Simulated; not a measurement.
# Static equation of state of random alloy of the zinc-blende GaP-InP line, x = 0.125 (64 atoms)

The cell holds 64 atoms: 28 Ga, 32 P and 4 In. Cell: a = 10.998 Å, b = 11.008 Å, c = 11.005 Å, α = 90.0°, β = 90.0°, γ = 90.0°. It derives from GaP (zinc-blende GaP-InP) and InP, repeated 2×2×2. The starting structure: Zinc-blende GaP-InP: 64 atoms, 4 of 32 Ga sites given to In at random, cell and internal coordinates interpolated linearly between the end members (Vegard's rule); not relaxed, displaced by a Gaussian of 0.02 Å. Lattice constants are starting values near those of PBE.

Calculated with an electronic-structure code: Kohn-Sham DFT, PBEsol, PAW (set soft_2), plane waves; cutoff 420 eV, Γ point, fixed occupations. Cell and atoms were relaxed first, to V0 = 20.819 Å³ an atom at a residual P0 = 0.002 GPa. The cell was then scaled evenly, and the atoms were relaxed at each volume.

| volume (Å³/atom) | pressure (GPa) |
| --- | --- |
| 18.737 | ? |
| 19.570 | 5.912 |
| 20.194 | 2.726 |
| 21.443 | -2.314 |
| 22.068 | -4.262 |

Task: Fit the third-order Birch–Murnaghan equation to the rows given and extrapolate to the withheld row.

**Working.**

Take the Eulerian strain f = ½[(V0/V)^(2/3) − 1] and the normalised pressure F = (P − P0) / [3f(1 + 2f)^(5/2)]. The third-order Birch–Murnaghan equation is then the line F = B0 + (3/2)B0(B′ − 4) f, so u = f and v = F.

```
      u = f  v = F (GPa)
  0.0210563      84.3888
  0.0102568      84.1567
-0.00975626      83.1268
 -0.0190506      82.2129
```

With n = 4: mean u = 6.2657e-4, mean v = 83.4713, Σ(u − ū)² = 0.0010051, Σ(u − ū)(v − v̄) = 0.053683. Slope b = 0.053683 / 0.0010051 = 53.410; intercept a = v̄ − b ū = 83.438.

So B0 = a = 83.4 GPa and B′ = 4 + 2b/(3a) = 4.43. At the withheld volume f = 0.03638, F = a + b f = 85.38 GPa, and P = P0 + 3f(1 + 2f)^(5/2) F.

Prediction at 18.737: 11.11 GPa. The run gave 11.06 GPa, so the fit is high by 0.046 GPa (0.42 % of the value).

Among the rows given, the largest miss of the fit is at 19.570, by 0.012 GPa (0.079 % of the range of the table).

Limits: Static cells at zero temperature; the cell shape is held. The program notes that the SCF threshold of these relaxations is loose for the stress. Only the Γ point is sampled, in a cell whose shortest periodic width is 11 Å.

Measured cost of this study's runs, whether or not they are used above (PBEsol, InGa7P8, 64 atoms, k-mesh 1×1×1, cutoff 420 eV), all on 4 threads of Arm Neoverse V2, shared host:

| run | runs | wall time |
| --- | --- | --- |
| SCF and DOS | 1 | 22 s |
| relaxation of atoms | 5 | 24 to 27 s each |

[Logs are printed without paths, hosts, clocks, repeated set-up lines and the standing remarks that a program may print on its own settings, such as how far it seeks lower states.]

[Hosts, paths, dates, database ids (printed as entryN), source tags and the programs' standing remarks are cut or masked in the printed files.]
